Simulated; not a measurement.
# What other settings do to the phonons of BiSb (model cell, started as layered BN type), part 2 of 2

Wanted: the effect of changed and faulty phonon settings on BiSb (model cell, started as layered BN type).

DFT PBEsol, scalar-relativistic, plane waves, PAW.

So far, lowest optical zone-centre mode (cm⁻¹): step 2 (linear response at the zone centre) -81.1; step 3 (response at finite wavevector) -81.1.

The structure was built from a prototype and need not be the compound's stable phase.

### 4. Test: field response on

The change under test: field response on. The response to a static field needs a gap. Against the base run the input also has no q mesh and a cap on SCF iterations.

Contents of input.yaml:

```yaml
crystal:
  lattice:
    - [5.3016348868, -3.0982e-06, 0.0]
    - [-2.6508147603, 4.5913520427, 0.0]
    - [0.0, 0.0, 6.3896325225]
  atoms:
    - { symbol: Sb, position: [0.3333333333, 0.6666666667, 0.25] }
    - { symbol: Sb, position: [0.6666666667, 0.3333333333, 0.75] }
    - { symbol: Bi, position: [0.6666666667, 0.3333333333, 0.25] }
    - { symbol: Bi, position: [0.3333333333, 0.6666666667, 0.75] }
kpoints:
  mp_grid: { grid: [12, 12, 6] }
hamiltonian:
  xc: pbesol
scf:
  occupations: { method: methfessel_paxton, width: 0.2 }
  max_iter: 70
output:
  eigenvalues: true
phonons:
  method: dfpt
  dielectric: true
  rigid_motions: translations
```

Run with:

```
$ dft run input.yaml --threads 4 --pin off --max-ram 7168MiB --backend cpu --events-out ev --progress --plain --runs-dir out
```

Numbers of over 12 decimals in the logs are rounded to 6 here.

The log of the run:

```text
Engine: dft, aarch64-unknown-linux-gnu
Pseudopotentials: kind: paw
Pseudopotential: Sb, paw, valence charge 15, recommended cutoff 420 eV (normal), Sb.paw
Pseudopotential: Bi, paw, valence charge 15, recommended cutoff 420 eV (normal), Bi.paw
Functional definition: PBEsol
  exchange = pbesol_x
  correlation = pbesol_c
Crystal: 4 atoms, lattice volume = 155.534 Å³
Basis set: ecut = 420 eV, 3039 PW (Γ), exchange–correlation on 72×72×96 points (8 copies of the dense FFT grid, shifted against one another)
Bands: 36, of which v1, the nominal top of the filled ones, is band 30 counted from 1 (29 counted from 0)
Symmetry: 24 space group operations
k-points: 242 of 864 (irreducible under 2 space group operations, time reversal used)
Non-local potential: Sb, projectors of the file, l = 0: 2, l = 1: 2, l = 2: 2, l = 3: 2
Non-local potential: Bi, projectors of the file, l = 0: 2, l = 1: 2, l = 2: 2, l = 3: 2
PAW form: soft (Blöchl's): semilocal exchange-correlation on the pseudo side does not see the compensation charge
PAW frozen core: Sb, regenerated for the run's functional, and the local potential with it (the file was generated under x = pbe(κ = 0.804, μ = 0.219515), c = pbe(β = 0.066725))
PAW frozen core: Bi, regenerated for the run's functional, and the local potential with it (the file was generated under x = pbe(κ = 0.804, μ = 0.219515), c = pbe(β = 0.066725))
PAW one-centre angular grid: Sb, 590 points (default); XC on 64 Gauss nodes
PAW one-centre angular grid: Bi, 590 points (default); XC on 64 Gauss nodes
Initial density: superposition of atomic densities (neutral atoms: chi_scale 0, normalization atom), corrected by the library's trained network
Initial wavefunctions: pseudopotential atomic-orbital guess
Functional: x = pbesol(κ = 0.804, μ = 0.123457), c = pbesol(β = 0.046)
SCF iter   1: F=—  HF=-37299.461238 eV  |F-HF|=—  |Δ(HF+E_count)|=         —  Δρ=2.05e-3  dr2=5.52e-3  ethr=1.77e-3  ⟨swp⟩=6.5  Hψ=36006  notcnv=0
preconditioner: auto → LDOS  [metal: Δε(μ)=0.013 eV  Ē_g=7.782 eV  σ=0.200 eV  W_gap=0.05  n_scr=22 (ndim 8)  ℏωp=13.3 eV  f_vac=0.129  D(μ)=2.30/eV (n_scr^D=8)  β→1.0]
SCF iter   2: F=—  HF=-37299.459067 eV  |F-HF|=—  |Δ(HF+E_count)|=   2.17e-3  S|Δr|=    0.00e0  Δρ=5.98e-4  dr2=6.64e-4  ethr=9.20e-6  ⟨swp⟩=2.0  Hψ=18015  notcnv=0
SCF iter   3: F=—  HF=-37299.458859 eV  |F-HF|=—  |Δ(HF+E_count)|=   2.08e-4  S|Δr|=    0.00e0  Δρ=2.61e-4  dr2=9.13e-5  ethr=1.11e-6  ⟨swp⟩=2.0  Hψ=15883  notcnv=0
SCF iter   4: F=—  HF=-37299.458842 eV  |F-HF|=—  |Δ(HF+E_count)|=   1.63e-5  S|Δr|=    0.00e0  Δρ=5.76e-5  dr2=1.38e-5  ethr=1.52e-7  ⟨swp⟩=2.0  Hψ=15893  notcnv=0
SCF iter   5: F=—  HF=-37299.458839 eV  |F-HF|=—  |Δ(HF+E_count)|=   3.48e-6  S|Δr|=    0.00e0  Δρ=1.84e-5  dr2=1.14e-6  ethr=2.30e-8  ⟨swp⟩=2.0  Hψ=10029  notcnv=0
SCF iter   6: F=—  HF=-37299.458835 eV  |F-HF|=—  |Δ(HF+E_count)|=   3.90e-6  S|Δr|=    0.00e0  Δρ=1.63e-6  dr2=1.04e-8  ethr=1.90e-9  ⟨swp⟩=3.0  Hψ=17453  notcnv=0
SCF iter   7: F=—  HF=-37299.458835 eV  |F-HF|=—  |Δ(HF+E_count)|=   3.90e-9  S|Δr|=    0.00e0  Δρ=3.34e-7  dr2=1.83e-10  ethr=1.74e-11  ⟨swp⟩=3.0  Hψ=17224  notcnv=0
SCF iter   8: F=-37299.458835 eV  HF=-37299.458835 eV  |F-HF|=1.46e-11  |Δ(HF+E_count)|=  1.46e-10  S|Δr|=    0.00e0  Δρ=9.19e-8  dr2=2.18e-11  ethr=1.00e-12  ⟨swp⟩=10.3  Hψ=49273  notcnv=0
SCF 1 converged in 8 iterations: F = -37299.458835 eV  dr2 = 2.18e-11
[...]
Step failed. What follows is not a result of the run: it is the report of the last solve that finished, which converged after 8 SCF iterations.
Free energy (F): -37299.458835 eV
Harris-Foulkes:  -37299.458835 eV  (|F-HF|=1.46e-11)
Internal energy: -37299.455222 eV  (E = F + TS)
E sigma→0 (E₀):  -37299.457932 eV
Entropy (-TS):   -0.003613 eV (-0.903 meV/atom)
Fermi energy:    7.699586 eV
Step filling:    the computed levels leave a gap of 0.0049 eV = 0.0 smearing widths at the electron count; against every level under it full and every level over it empty, smearing changes F+E_penalty+E_count by -3.038 meV and its σ→0 estimate by -2.134 meV
--- Per-component energies (eV) ---
  E_band       = -690.019955
  E_kinetic    = 1019.505709
  E_local      = -7338.215249  (includes V_loc(G=0)·N_el)
  E_nonlocal   = 1851.537650
  E_hartree    = 2909.625584
  E_xc         = -574.874529
  E_vxc        = -480.549215  (∫ρ·V_xc dr)
  E_paw        = -30017.502088  (= ΣΔE_a)
  E_vpaw       = -1561.548829  (= ΣTr[D̂ρ^β])
  E_aug_tail   = -0.000922  (compensation charges beyond the density's cutoff)
  E_ewald      = -5150.374595
  E_core_change = 0.843218  (= ΣΔE_core)
  E_smearing   = -0.003613  (= −TS)
  E_closure    = 0.000000  (closes the sum)
  Σ components = -37299.458835   (vs F -37299.458835, Δ=0.00e0)
--- Band table (eV; the first three rows and the last of 242) ---
  k-point 0: bands = [... 26 lower, 4.1820, 5.9701, 5.9897, 5.9897, 7.7519, 7.7519, 9.9024, 9.9024, ... 2 higher]
  k-point 1: bands = [... 26 lower, 4.2722, 5.8165, 5.8165, 6.4919, 7.8470, 7.8470, 9.6551, 9.6551, ... 2 higher]
  k-point 2: bands = [... 26 lower, 4.5332, 5.4029, 5.4029, 7.6058, 7.9599, 8.1266, 8.1266, 9.1210, ... 2 higher]
  k-point 241: bands = [... 26 lower, 6.7070, 6.7070, 6.8591, 6.8591, 7.9047, 7.9047, 8.5968, 8.5968, ... 2 higher]
End of that report.
Error: Γ-DFPT ε∞ and Z* are undefined for a ground state with partly filled bands, as here, since free carriers in a crystal screen a static homogeneous field. In a gapped crystal the cause is smearing tails, as with the default Fermi–Dirac width of 0.1 eV at gaps under some 2 eV. If the crystal has a gap, set `scf.occupations.method: fixed`, or, in a phonon run without `phonons.dynamical_quadrupoles`, leave `phonons [...]
```

Run time: 21 s. Hardware: 4 threads of Arm Neoverse V2, shared host; peak memory 1.1 GiB.

The run ended with an error after its SCF cycle had converged; no result of it is taken.

The fault put into the input: a field response asked of a metal.

### 5. Test: a typed displacement of 0.03 Å

The change under test: a typed displacement of 0.03 Å. A short step drowns in force noise and a long one picks up anharmonic terms. Against the base run the input also has finite displacements, to which this key belongs, in place of linear response, in the unit cell.

input.yaml: that of step 4 with these lines changed.

```diff
@@ -16,3 +16,2 @@
   occupations: { method: methfessel_paxton, width: 0.2 }
-  max_iter: 70
 output:
@@ -20,4 +19,4 @@
 phonons:
-  method: dfpt
-  dielectric: true
-  rigid_motions: translations
+  method: fd
+  supercell: [1, 1, 1]
+  amplitude: 0.03
```

The log of the run:

```text
[...]
Crystal: 4 atoms, lattice volume = 155.534 Å³
Basis set: ecut = 420 eV, 3039 PW (Γ), exchange–correlation on 72×72×90 points (8 copies of the dense FFT grid, shifted against one another)
Bands: 36, of which v1, the nominal top of the filled ones, is band 30 counted from 1 (29 counted from 0)
Symmetry: 24 space group operations
k-points: 76 of 864
[...]
SCF iter   1: F=—  HF=-37299.461083 eV  |F-HF|=—  |Δ(HF+E_count)|=         —  Δρ=2.06e-3  dr2=5.56e-3  ethr=1.77e-3  ⟨swp⟩=6.6  Hψ=11332  notcnv=0
[...]
SCF iter   7: F=-37299.458835 eV  HF=-37299.458835 eV  |F-HF|=1.82e-10  |Δ(HF+E_count)|=   4.03e-9  S|Δr|=    0.00e0  Δρ=3.81e-7  dr2=2.43e-10  ethr=1.67e-12  ⟨swp⟩=9.1  Hψ=13591  notcnv=0
SCF 1 converged in 7 iterations: F = -37299.458835 eV  dr2 = 2.43e-10
[...]
Symmetry: 2 space group operations
k-points: 242 of 864 (time reversal used)
[...]
iter 1 solved again at ethr=4.79e-7 eV; its pass at ethr=3.10e-3 eV (dr2=2.88e-4 eV) is discarded
[...]
SCF iter   8: F=-37299.457783 eV  HF=-37299.457783 eV  |F-HF|=2.91e-11  |Δ(HF+E_count)|=  3.64e-11  S|Δr|=    0.00e0  Δρ=1.12e-7  dr2=3.16e-11  ethr=1.00e-12  ⟨swp⟩=5.0  Hψ=31776  notcnv=0
SCF 2 converged in 8 iterations: F = -37299.457783 eV  dr2 = 3.16e-11
[...]
SCF iter   6: F=-37299.457773 eV  HF=-37299.457773 eV  |F-HF|=2.18e-11  |Δ(HF+E_count)|=  3.13e-10  S|Δr|=    0.00e0  Δρ=1.63e-7  dr2=6.12e-11  ethr=1.00e-12  ⟨swp⟩=3.9  Hψ=39596  notcnv=0
SCF 3 converged in 6 iterations: F = -37299.457773 eV  dr2 = 6.12e-11
[...]
SCF iter   8: F=-37299.457740 eV  HF=-37299.457740 eV  |F-HF|=7.28e-12  |Δ(HF+E_count)|=  3.64e-11  S|Δr|=    0.00e0  Δρ=1.03e-7  dr2=2.74e-11  ethr=1.00e-12  ⟨swp⟩=5.0  Hψ=33782  notcnv=0
SCF 4 converged in 8 iterations: F = -37299.457740 eV  dr2 = 2.74e-11
[...]
SCF iter   7: F=-37299.457735 eV  HF=-37299.457735 eV  |F-HF|=7.28e-12  |Δ(HF+E_count)|=  7.28e-12  S|Δr|=    0.00e0  Δρ=6.36e-8  dr2=7.86e-12  ethr=1.00e-12  ⟨swp⟩=5.0  Hψ=31302  notcnv=0
SCF 5 converged in 7 iterations: F = -37299.457735 eV  dr2 = 7.86e-12
SCF converged after 7 iterations
[...]
Free energy (F): -37299.458835 eV
[...]
Internal energy: -37299.455222 eV  (E = F + TS)
E sigma→0 (E₀):  -37299.457931 eV
Entropy (-TS):   -0.003613 eV (-0.903 meV/atom)
Fermi energy:    7.699582 eV
[...]
--- Band table (eV; the first three rows and the last of 76) ---
  k-point 0: bands = [... 26 lower, 4.1820, 5.9701, 5.9897, 5.9897, 7.7519, 7.7519, 9.9024, 9.9024, ... 2 higher]
  k-point 1: bands = [... 26 lower, 4.2722, 5.8165, 5.8165, 6.4919, 7.8470, 7.8470, 9.6551, 9.6551, ... 2 higher]
  k-point 2: bands = [... 26 lower, 4.5332, 5.4029, 5.4029, 7.6058, 7.9599, 8.1266, 8.1266, 9.1210, ... 2 higher]
  k-point 75: bands = [... 26 lower, 7.1643, 7.1643, 7.3168, 7.3168, 7.7480, 7.7480, 8.2271, 8.2271, ... 2 higher]
--- Phonons: 4 displaced members + reference (amplitude 0.03 Å, Σ member SCF iterations 29) ---
  symmetry images taken by strict's conditions (phonons.symmetry_images: auto; settled by no image being taken that strict refuses)
  ASR residual: 4.079e-4 → 0.000e0 eV/Å²; symmetrization residual: 9.270e-4 eV/Å²
  largest component of a force at the reference: 6.7e-16 eV/Å
  ASR residual per site (eV/Å²): 3.96e-4 3.96e-4 4.08e-4 4.08e-4
[...]
```

The job ended after 1.8 min (4 threads; peak memory 1.3 GiB).

This step gave:

```yaml
sum_rule_residual_before_enforcement: 4.08e-4 eV/Å²
highest_optical_mode_at_the_zone_centre_no_lo_to_term: 117.6 cm⁻¹
lowest_optical_zone_centre_mode: -80.84 cm⁻¹
```

Patterns of degenerate modes are one choice out of their space. The modes at Γ (shares of kinetic energy by element, %) (negative means imaginary):

```
mode  frequency (cm⁻¹)  symmetry  Sb %  Bi %
   1             -80.8       A2u    63    37
   2             -15.3       E2g    39    61
   3             -15.3       E2g    39    61
   4               0.0  acoustic    37    63
   5               0.0  acoustic    37    63
   6               0.0  acoustic    37    63
   7              40.1       B1g    32    68
   8              93.5       B1g    68    32
   9              99.1       E2g    61    39
  10              99.1       E2g    61    39
  11             117.6       E1u    63    37
  12             117.6       E1u    63    37
```

With finite displacements and a typed displacement of 0.03 Å in place of linear response, the modes at Γ move by up to 0.4 cm⁻¹.

### 6. Test: a typed displacement of 0.01 Å

The change under test: a typed displacement of 0.01 Å. A short step drowns in force noise and a long one picks up anharmonic terms. Against the base run the input also has finite displacements, to which this key belongs, in place of linear response, in the unit cell.

input.yaml: that of step 5 with these lines changed.

```diff
@@ -21,2 +21,2 @@
   supercell: [1, 1, 1]
-  amplitude: 0.03
+  amplitude: 0.01
```

The log of the run:

```text
[...]
Crystal: 4 atoms, lattice volume = 155.534 Å³
Basis set: ecut = 420 eV, 3039 PW (Γ), exchange–correlation on 72×72×90 points (8 copies of the dense FFT grid, shifted against one another)
Bands: 36, of which v1, the nominal top of the filled ones, is band 30 counted from 1 (29 counted from 0)
Symmetry: 24 space group operations
k-points: 76 of 864
[...]
SCF iter   1: F=—  HF=-37299.461083 eV  |F-HF|=—  |Δ(HF+E_count)|=         —  Δρ=2.06e-3  dr2=5.56e-3  ethr=1.77e-3  ⟨swp⟩=6.6  Hψ=11332  notcnv=0
[...]
SCF iter   7: F=-37299.458835 eV  HF=-37299.458835 eV  |F-HF|=1.82e-10  |Δ(HF+E_count)|=   4.03e-9  S|Δr|=    0.00e0  Δρ=3.81e-7  dr2=2.43e-10  ethr=1.67e-12  ⟨swp⟩=9.1  Hψ=13591  notcnv=0
SCF 1 converged in 7 iterations: F = -37299.458835 eV  dr2 = 2.43e-10
[...]
Symmetry: 2 space group operations
k-points: 242 of 864 (time reversal used)
[...]
SCF iter   7: F=-37299.458718 eV  HF=-37299.458718 eV  |F-HF|=0.00e0  |Δ(HF+E_count)|=  3.64e-11  S|Δr|=    0.00e0  Δρ=8.18e-8  dr2=1.51e-11  ethr=1.00e-12  ⟨swp⟩=5.0  Hψ=30621  notcnv=0
SCF 2 converged in 7 iterations: F = -37299.458718 eV  dr2 = 1.51e-11
[...]
SCF iter   5: F=-37299.458717 eV  HF=-37299.458717 eV  |F-HF|=2.18e-11  |Δ(HF+E_count)|=  1.09e-10  S|Δr|=    0.00e0  Δρ=8.16e-8  dr2=2.14e-11  ethr=1.00e-12  ⟨swp⟩=5.0  Hψ=31671  notcnv=0
SCF 3 converged in 5 iterations: F = -37299.458717 eV  dr2 = 2.14e-11
[...]
SCF iter   7: F=-37299.458713 eV  HF=-37299.458713 eV  |F-HF|=1.46e-11  |Δ(HF+E_count)|=  1.46e-11  S|Δr|=    0.00e0  Δρ=6.68e-8  dr2=2.32e-11  ethr=1.00e-12  ⟨swp⟩=5.0  Hψ=33973  notcnv=0
SCF 4 converged in 7 iterations: F = -37299.458713 eV  dr2 = 2.32e-11
[...]
SCF iter   5: F=-37299.458713 eV  HF=-37299.458713 eV  |F-HF|=7.28e-12  |Δ(HF+E_count)|=  1.60e-10  S|Δr|=    0.00e0  Δρ=7.19e-8  dr2=1.47e-11  ethr=1.00e-12  ⟨swp⟩=5.2  Hψ=34053  notcnv=0
SCF 5 converged in 5 iterations: F = -37299.458713 eV  dr2 = 1.47e-11
SCF converged after 7 iterations
[...]
Free energy (F): -37299.458835 eV
[...]
Internal energy: -37299.455222 eV  (E = F + TS)
E sigma→0 (E₀):  -37299.457931 eV
Entropy (-TS):   -0.003613 eV (-0.903 meV/atom)
Fermi energy:    7.699582 eV
[...]
--- Band table (eV; the first three rows and the last of 76) ---
  k-point 0: bands = [... 26 lower, 4.1820, 5.9701, 5.9897, 5.9897, 7.7519, 7.7519, 9.9024, 9.9024, ... 2 higher]
  k-point 1: bands = [... 26 lower, 4.2722, 5.8165, 5.8165, 6.4919, 7.8470, 7.8470, 9.6551, 9.6551, ... 2 higher]
  k-point 2: bands = [... 26 lower, 4.5332, 5.4029, 5.4029, 7.6058, 7.9599, 8.1266, 8.1266, 9.1210, ... 2 higher]
  k-point 75: bands = [... 26 lower, 7.1643, 7.1643, 7.3168, 7.3168, 7.7480, 7.7480, 8.2271, 8.2271, ... 2 higher]
[...]
ASR residual: 4.636e-5 → 0.000e0 eV/Å²; symmetrization residual: 1.064e-4 eV/Å²
  largest component of a force at the reference: 6.7e-16 eV/Å
  ASR residual per site (eV/Å²): 2.68e-5 2.68e-5 4.64e-5 4.64e-5
[...]
```

Wall time 94 s (4 threads); peak memory 1.3 GiB.

This step gave:

```yaml
sum_rule_residual_before_enforcement: 4.64e-5 eV/Å²
highest_optical_mode_at_the_zone_centre_no_lo_to_term: 117.5 cm⁻¹
lowest_optical_zone_centre_mode: -81.07 cm⁻¹
```

Patterns of degenerate modes are one choice out of their space. The modes at Γ (shares of kinetic energy by element, %) (negative means imaginary):

```
mode  frequency (cm⁻¹)  symmetry  Sb %  Bi %
   1             -81.1       A2u    63    37
   2             -15.4       E2g    39    61
   3             -15.4       E2g    39    61
   4               0.0  acoustic    37    63
   5               0.0  acoustic    37    63
   6               0.0  acoustic    37    63
   7              40.2       B1g    32    68
   8              93.3       B1g    68    32
   9              98.8       E2g    61    39
  10              98.8       E2g    61    39
  11             117.5       E1u    63    37
  12             117.5       E1u    63    37
```

With finite displacements and a typed displacement of 0.01 Å in place of linear response, the modes at Γ move by less than 0.1 cm⁻¹.

### 7. What came out

| Property | Result |
| --- | --- |
| highest optical mode at the zone centre (no LO-TO term), base | 118 cm⁻¹ |
| lowest optical zone-centre mode, base | -81.1 cm⁻¹ |
| highest optical mode at the zone centre (no LO-TO term), a typed displacement of 0.03 Å | 118 cm⁻¹ |
| lowest optical zone-centre mode, a typed displacement of 0.03 Å | -80.8 cm⁻¹ |
| highest optical mode at the zone centre (no LO-TO term), a typed displacement of 0.01 Å | 118 cm⁻¹ |
| lowest optical zone-centre mode, a typed displacement of 0.01 Å | -81.1 cm⁻¹ |

In words: With field response on the run ended with an error: a field response asked of a metal. With finite displacements and a typed displacement of 0.03 Å in place of linear response, the modes at Γ move by up to 0.4 cm⁻¹. With finite displacements and a typed displacement of 0.01 Å in place of linear response, the modes at Γ move by less than 0.1 cm⁻¹. The base run itself has imaginary modes: it ran to its end, but the structure is not a minimum. The q mesh is too sparse to interpolate, so only the solved wavevectors are given. With no gap, or one that is small against the smearing, the frequencies hang on the k mesh and the smearing, most of all near Kohn anomalies. Spin-orbit coupling is left out, which can matter for the heavy elements here. A phonon run warned that its eigensolver left some bands unconverged in a pass. The starting cell was built on a prototype and not taken from a measurement, so the phase need not exist. These are harmonic frequencies at zero temperature: anharmonic shifts, linewidths and thermal expansion are left out.

[Logs are printed without paths, hosts, clocks, repeated set-up lines and the standing remarks that a program may print on its own settings, such as how far it seeks lower states.]

[Hosts, paths, dates, database ids (printed as entryN), source tags and the programs' standing remarks are cut or masked in the printed files.]
